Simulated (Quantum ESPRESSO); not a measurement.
# ZnS (F-43m): third-order response

Wanted: vibrational spectra of ZnS (F-43m) from linear and non-linear response.

Calculated with Quantum ESPRESSO 8.0 development, patched; DFT LDA, scalar-relativistic, plane waves, PseudoDojo norm-conserving pseudopotentials.

The database entry behind the starting cell differs from later determinations by our own check (about 0.1 % short), so it need not match the best structure at ambient conditions.

## 1. Starting point

The structure is cubic, space group F-43m (No. 216). The conventional cell has a = 5.404 Å, b = 5.404 Å, c = 5.404 Å, α = 90.00°, β = 90.00°, γ = 90.00°. Nearest to Zn lie 4 S at 2.34 Å. S has 4 Zn at 2.34 Å nearest. Farther neighbours and most contacts between anions are not listed.

Coordinates:

```
CELL_PARAMETERS angstrom
-2.70200 0.00000 2.70200
0.00000 2.70200 2.70200
-2.70200 2.70200 0.00000
ATOMIC_POSITIONS crystal
Zn 0.25000 0.25000 0.25000
S 0.00000 0.00000 0.00000
```

## 2. A probe with smearing

Before anything dear is run, a loose run with smearing shows whether this is a metal and how far the cell is from rest.

probe.in

```
&CONTROL
  calculation = 'scf'
  prefix      = 'x'
  outdir      = './tmp'
  pseudo_dir  = './pseudo'
  tprnfor     = .true.
  tstress     = .true.
  verbosity   = 'high'
/
&SYSTEM
  ibrav       = 2
  celldm(1)   = 10.21207998
  nat         = 2
  ntyp        = 2
  ecutwfc     = 84.0
  occupations = 'smearing'
  smearing    = 'gaussian'
  degauss     = 0.01
/
&ELECTRONS
  conv_thr         = 1.0d-07
  mixing_beta      = 0.7
  electron_maxstep = 100
/
ATOMIC_SPECIES
 Zn     65.3800  Zn.upf
 S      32.0600  S.upf
ATOMIC_POSITIONS crystal
 Zn     0.250000000   0.250000000   0.250000000
 S      0.000000000   0.000000000   0.000000000
K_POINTS automatic
 6 6 6 0 0 0
```

The run is started by

```bash
$ OMP_NUM_THREADS=1 mpirun -n 4 pw.x -nk 4 -in probe.in > probe.out
```

What it wrote:

```text
[banners, grids, parts of the stress and lines that vanish by symmetry left out]
Program PWSCF v.8.0dev
     WARNING: in Zn.upf r*V + 2Z of the local potential grows by 2.5E-04 Ry bohr beyond 6 bohr.
     This is noise, and it is removed from  9.08 to  12.95 bohr, as mend_local_tail asks.
[...]
kinetic-energy cutoff     =      84.0000  Ry
     charge density cutoff     =     336.0000  Ry
     scf convergence threshold =      1.0E-07
[...]
Exchange-correlation= SLA-PW-NOGX-NOGC
                           (   1   4   0   0   0   0   0)
[...]
24 Sym. Ops. (no inversion) found
[...]
(     0          1          0      )
                  (     0          0          1      )
[...]
(  0.0000000  1.0000000  0.0000000 )
                  (  0.0000000  0.0000000  1.0000000 )
[...]
(  0.0000000  1.0000000  0.0000000 )
[...]
(    -1          0          1      )
                  (    -1          0          0      )
[...]
(  0.0000000  0.0000000  1.0000000 )
                  (  0.0000000 -1.0000000  0.0000000 )
[...]
number of k points=    16  Gaussian smearing, width (Ry)=  0.0100
[...]
End of self-consistent calculation
[...]
the Fermi energy is     8.2184 ev
!    total energy              =    -440.07894004 Ry
[...]
convergence has been achieved in   7 iterations
[...]
atom    1 type  1   force =     0.00000000    0.00000000   -0.00000000
     atom    2 type  2   force =     0.00000000    0.00000000    0.00000000
[...]
Total force =     0.000000     Total SCF correction =     0.000000
[...]
total   stress  (Ry/bohr**3)                   (kbar)     P=      -45.64
[...]
XML data file, charge density, pseudopotentials, collected wavefunctions

   JOB DONE.
```

The job ended after 12 s (4 MPI ranks of AMD EPYC (Zen 3), shared host; 45 s of CPU time).

This step gave:

```
volume per atom   : 19.73 Å³
pressure          : -4.564 GPa
gap on the k-mesh : 1.857 eV
```

A gap of 1.9 eV opens on this mesh, so the crystal is taken as an insulator; the start stands at -4.6 GPa.

## 3. Relaxing the cell and atoms

The relaxation runs at a cutoff a fifth above that of the response, since stress converges more slowly with the basis than frequencies do. Forces and stress are brought to rest with tight thresholds.

relax.in

```
&CONTROL
  calculation   = 'vc-relax'
  prefix        = 'x'
  outdir        = './tmp'
  pseudo_dir    = './pseudo'
  tprnfor       = .true.
  tstress       = .true.
  forc_conv_thr = 2.0d-05
  etot_conv_thr = 1.0d-07
  nstep         = 40
/
&SYSTEM
  ibrav       = 2
  celldm(1)   = 10.21207998
  nat         = 2
  ntyp        = 2
  ecutwfc     = 101
  occupations = 'fixed'
  nbnd        = 15
/
&ELECTRONS
  conv_thr         = 1.0d-11
  mixing_beta      = 0.7
  electron_maxstep = 100
/
&IONS
/
&CELL
  press_conv_thr = 0.2
/
ATOMIC_SPECIES
 Zn     65.3800  Zn.upf
 S      32.0600  S.upf
ATOMIC_POSITIONS crystal
 Zn     0.250000000   0.250000000   0.250000000
 S      0.000000000   0.000000000   0.000000000
K_POINTS automatic
 8 8 8 0 0 0
```

The run is started by

```bash
$ OMP_NUM_THREADS=1 mpirun -n 4 pw.x -nk 4 -in relax.in > relax.out
```

What it wrote:

```text
[banners, grids, parts of the stress and lines that vanish by symmetry left out]
[banner, memory and clock lines left out]
Program PWSCF v.8.0dev

[...]
kinetic-energy cutoff     =     101.0000  Ry
     charge density cutoff     =     404.0000  Ry
     scf convergence threshold =      1.0E-11
[...]
energy convergence thresh.=      1.0E-07
     force convergence thresh. =      2.0E-05
     press convergence thresh. =      2.0E-01
     Exchange-correlation= SLA-PW-NOGX-NOGC
                           (   1   4   0   0   0   0   0)
[...]
24 Sym. Ops. (no inversion) found
[...]
number of k points=    29
[...]
End of self-consistent calculation
[...]
highest occupied, lowest unoccupied level (ev):     7.0305    8.8888
!    total energy              =    -440.07920735 Ry
[...]
convergence has been achieved in   9 iterations
[...]
atom    1 type  1   force =     0.00000000    0.00000000   -0.00000000
     atom    2 type  2   force =    -0.00000000   -0.00000000    0.00000000
     Total force =     0.000000     Total SCF correction =     0.000000
[...]
total   stress  (Ry/bohr**3)                   (kbar)     P=      -46.19
[...]
number of bfgs steps    =   0
[...]
CELL_PARAMETERS (alat= 10.21207998)
[...]
ATOMIC_POSITIONS (crystal)
Zn               0.2500000000        0.2500000000        0.2500000000
S                0.0000000000        0.0000000000       -0.0000000000
[...]
New effective cutoffs (rho, wfc):  410.34  102.60
[...]
End of self-consistent calculation
[...]
highest occupied, lowest unoccupied level (ev):     7.3783    9.3405
!    total energy              =    -440.08082362 Ry
[...]
convergence has been achieved in   8 iterations
[...]
atom    1 type  1   force =     0.00000000    0.00000000    0.00000000
     atom    2 type  2   force =     0.00000000    0.00000000   -0.00000000
     Total force =     0.000000     Total SCF correction =     0.000000
[...]
total   stress  (Ry/bohr**3)                   (kbar)     P=      -29.87
[...]
number of bfgs steps    =   1
[...]
CELL_PARAMETERS (alat= 10.21207998)
[...]
ATOMIC_POSITIONS (crystal)
Zn               0.2500000000        0.2500000000        0.2500000000
S               -0.0000000000        0.0000000000        0.0000000000
[...]
New effective cutoffs (rho, wfc):  420.25  105.08
[...]
End of self-consistent calculation
[...]
highest occupied, lowest unoccupied level (ev):     7.9233   10.0452
!    total energy              =    -440.08182763 Ry
[...]
convergence has been achieved in   9 iterations
[...]
atom    1 type  1   force =     0.00000000    0.00000000   -0.00000000
     atom    2 type  2   force =     0.00000000    0.00000000    0.00000000
     Total force =     0.000000     Total SCF correction =     0.000000
[...]
total   stress  (Ry/bohr**3)                   (kbar)     P=       -1.47
[...]
number of bfgs steps    =   2
[...]
CELL_PARAMETERS (alat= 10.21207998)
[...]
ATOMIC_POSITIONS (crystal)
[...]
New effective cutoffs (rho, wfc):  420.76  105.21
[...]
End of self-consistent calculation
[...]
highest occupied, lowest unoccupied level (ev):     7.9516   10.0817
!    total energy              =    -440.08182976 Ry
[...]
convergence has been achieved in   7 iterations
[...]
atom    1 type  1   force =    -0.00000000   -0.00000000   -0.00000000
     atom    2 type  2   force =     0.00000000    0.00000000    0.00000000
     Total force =     0.000000     Total SCF correction =     0.000000
[...]
total   stress  (Ry/bohr**3)                   (kbar)     P=        0.10
[...]
number of bfgs steps    =   3
[...]
CELL_PARAMETERS (alat= 10.21207998)
[...]
ATOMIC_POSITIONS (crystal)
[...]
New effective cutoffs (rho, wfc):  420.73  105.20
[...]
End of self-consistent calculation
[...]
highest occupied, lowest unoccupied level (ev):     7.9498   10.0794
!    total energy              =    -440.08182977 Ry
[...]
convergence has been achieved in   5 iterations
[...]
atom    1 type  1   force =    -0.00000000    0.00000000   -0.00000000
     atom    2 type  2   force =    -0.00000000   -0.00000000    0.00000000
     Total force =     0.000000     Total SCF correction =     0.000000
[...]
total   stress  (Ry/bohr**3)                   (kbar)     P=       -0.00
[...]
bfgs converged in   5 scf cycles and   4 bfgs steps
[...]
End of BFGS Geometry Optimization
     Final enthalpy           =    -440.0818297689 Ry
     File ./tmp/x.bfgs deleted, as requested
[...]
CELL_PARAMETERS (alat= 10.21207998)
[...]
ATOMIC_POSITIONS (crystal)
Zn               0.2500000000        0.2500000000        0.2500000000
S                0.0000000000        0.0000000000       -0.0000000000
[...]
Final scf calculation at the relaxed structure.
[...]
kinetic-energy cutoff     =     101.0000  Ry
     charge density cutoff     =     404.0000  Ry
     scf convergence threshold =      1.0E-13
[...]
press convergence thresh. =      2.0E-01
     Exchange-correlation= SLA-PW-NOGX-NOGC
                           (   1   4   0   0   0   0   0)
[...]
24 Sym. Ops. (no inversion) found
[...]
number of k points=    29
[...]
End of self-consistent calculation
[...]
highest occupied, lowest unoccupied level (ev):     7.9498   10.0794
!    total energy              =    -440.08182795 Ry
[...]
convergence has been achieved in  13 iterations
[...]
atom    1 type  1   force =    -0.00000000    0.00000000    0.00000000
     atom    2 type  2   force =     0.00000000    0.00000000   -0.00000000
     Total force =     0.000000     Total SCF correction =     0.000000
[...]
total   stress  (Ry/bohr**3)                   (kbar)     P=        0.01
[...]
XML data file, charge density, pseudopotentials, collected wavefunctions
```

The job ended after 1.9 min (4 MPI ranks).

Relaxation path:

```tsv
step	energy less that of the first step (eV)	largest force (eV/Å)	pressure (GPa)	volume (Å³)
1	0.0000	0.0000	-4.62	39.45
2	-0.0220	0.0000	-2.99	38.53
3	-0.0357	0.0000	-0.15	37.18
4	-0.0357	0.0000	0.01	37.11
5	-0.0357	0.0000	0.00	37.11
6	-0.0357	0.0000	0.00	37.11
```

```tsv
conventional cell, symmetrised	before	after	change
a (Å)	5.404	5.295	-2.0 %
b (Å)	5.404	5.295	-2.0 %
c (Å)	5.404	5.295	-2.0 %
volume (Å³/atom)	19.73	18.56	-5.9 %
```

The relaxed structure:

```
CELL_PARAMETERS angstrom
-2.64747 0.00000 2.64747
0.00000 2.64747 2.64747
-2.64747 2.64747 0.00000
ATOMIC_POSITIONS crystal
Zn 0.25000 0.25000 0.25000
S 0.00000 0.00000 0.00000
```

The last row of the table of steps is pw.x's closing run on a basis chosen anew for the final cell, so its energy can jump.

Numbers from this step:

```yaml
volume_per_atom: 18.56 Å³
pressure: 0.001 GPa
gap_on_the_k_mesh: 2.130 eV
```

The volume changes by -5.9 % from the cell with which this run began.

## 4. Self-consistent run for the response

The response is built on this ground state, so it is converged far tighter than an energy would need. With a gap, occupations are fixed, which also allows the response to an electric field.

scf.in

```
&CONTROL
  calculation = 'scf'
  prefix      = 'x'
  outdir      = './tmp'
  pseudo_dir  = './pseudo'
  tprnfor     = .true.
  tstress     = .true.
/
&SYSTEM
  ibrav       = 2
  celldm(1)   = 10.00599032
  nat         = 2
  ntyp        = 2
  ecutwfc     = 84.0
  occupations = 'fixed'
  nbnd        = 15
/
&ELECTRONS
  conv_thr         = 1.0d-12
  mixing_beta      = 0.7
  electron_maxstep = 100
/
ATOMIC_SPECIES
 Zn     65.3800  Zn.upf
 S      32.0600  S.upf
ATOMIC_POSITIONS crystal
 Zn     0.250000000   0.250000000   0.250000000
 S      0.000000000   0.000000000   0.000000000
K_POINTS automatic
 8 8 8 0 0 0
```

The run is started by

```bash
$ OMP_NUM_THREADS=1 mpirun -n 4 pw.x -nk 4 -in scf.in > scf.out
```

What it wrote:

```text
[banners, grids, parts of the stress and lines that vanish by symmetry left out]
[banner, memory and clock lines left out]
Program PWSCF v.8.0dev

[...]
kinetic-energy cutoff     =      84.0000  Ry
     charge density cutoff     =     336.0000  Ry
     scf convergence threshold =      1.0E-12
[...]
Exchange-correlation= SLA-PW-NOGX-NOGC
                           (   1   4   0   0   0   0   0)
[...]
24 Sym. Ops. (no inversion) found
[...]
number of k points=    29
[...]
End of self-consistent calculation
[...]
highest occupied, lowest unoccupied level (ev):     7.9498   10.0795
!    total energy              =    -440.08181367 Ry
[...]
convergence has been achieved in  10 iterations
[...]
atom    1 type  1   force =     0.00000000    0.00000000    0.00000000
     atom    2 type  2   force =     0.00000000    0.00000000    0.00000000
     Total force =     0.000000     Total SCF correction =     0.000000
[...]
total   stress  (Ry/bohr**3)                   (kbar)     P=        0.00
[...]
XML data file, charge density, pseudopotentials, collected wavefunctions
```

The job ended after 22 s (4 MPI ranks).

Read from the output:

| Item | Value |
| --- | --- |
| pressure | 0 GPa |

The cell stands at 0 GPa, close enough for phonons.

[end of part 1 of 3]

[Host names and launcher messages were left out of these logs when they were recorded.]

[Logs are printed without paths, hosts, clocks, repeated set-up lines and the standing remarks that a program may print on its own settings, such as how far it seeks lower states.]

[Hosts, paths, dates, database ids (printed as entryN), source tags and the programs' standing remarks are cut or masked in the printed files.]
